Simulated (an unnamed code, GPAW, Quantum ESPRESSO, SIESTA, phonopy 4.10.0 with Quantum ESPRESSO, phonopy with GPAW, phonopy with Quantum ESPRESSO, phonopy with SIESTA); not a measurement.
## Na3Be (Pm-3m): frozen phonons in the unit cell: from forces to phonons, Quantum ESPRESSO LDA (own cell)

phonopy 4.10.0 with Quantum ESPRESSO 7.5; DFT LDA, scalar-relativistic, plane waves, JTH PAW pseudopotentials.

The structure was built from a prototype and need not be the compound's stable phase.

The structure is cubic, space group Pm-3m (No. 221). The conventional cell has a = 4.570 Å, b = 4.570 Å, c = 4.570 Å, α = 90.00°, β = 90.00°, γ = 90.00°. Nearest to Be lie 12 Na at 3.23 Å. Nearest to Na lie 4 Be at 3.23 Å and 8 Na at 3.23 Å. Farther neighbours are not listed.

Numbers from this step:

- highest optical zone-centre mode (no LO-TO term): 195.0 cm⁻¹
- lowest optical zone-centre mode: 105.0 cm⁻¹

No LO-TO term; unit eigenvectors of the mass-weighted matrix. Modes at Γ, with each element's share of the kinetic energy:

```tsv
mode	frequency (cm⁻¹)	symmetry	Be %	Na %
1	0.0	T1u	12	88
2	0.0	T1u	12	88
3	0.0	T1u	12	88
4	105.0	T2u	0	100
5	105.0	T2u	0	100
6	105.0	T2u	0	100
7	177.8	T1u	77	23
8	177.8	T1u	77	23
9	177.8	T1u	77	23
10	195.0	T1u	12	88
11	195.0	T1u	12	88
12	195.0	T1u	12	88
```

Displacements in mode 5 (105.0 cm⁻¹), the largest set to 1:
```
Be1  0.00  0.00  0.00
Na2  0.00  0.18 -0.05
Na3  1.00  0.00  0.05
Na4 -1.00 -0.18  0.00
```

Displacements in mode 11 (195.0 cm⁻¹), the largest set to 1:
```
Be1  0.79  0.00  0.00
Na2  1.00  0.00  0.00
Na3 -0.65  0.00  0.00
Na4 -0.65  0.00  0.00
```

The lowest optical mode at Γ lies at 105 cm⁻¹.

**Question.** Which input gives these results?

The system, level and task follow from the heading and the kind of results. Meshes, cutoffs and thresholds can't be read from the results; these are the ones that the run used.

Input file phonons.py:

```python
import numpy as np
import phonopy

ph = phonopy.load('phonopy_disp.yaml', produce_fc=False, is_nac=False)
f = np.load('forces.npy')
ph.forces = f - f.mean(axis=1, keepdims=True)
ph.produce_force_constants()
ph.symmetrize_force_constants()
ph.run_qpoints([[0, 0, 0]])
print('THz', np.round(ph.qpoints.frequencies[0], 3))
ph.set_irreps([0, 0, 0], degeneracy_tolerance=0.05)
ph.show_irreps()
```

Command:

```bash
$ python phonons.py
```

Cost of the run (Quantum ESPRESSO, forces on displaced supercells, LDA, Na3Be, 4 atoms, k-mesh 10×10×10, supercell 1×1×1): 2 min of wall time on 4 threads of Intel Xeon at 2.70GHz, shared host.

[Host names and launcher messages were left out of these logs when they were recorded.]

[Logs are printed without paths, hosts, clocks, repeated set-up lines and the standing remarks that a program may print on its own settings, such as how far it seeks lower states.]

[Hosts, paths, dates, database ids (printed as entryN), source tags and the programs' standing remarks are cut or masked in the printed files.]
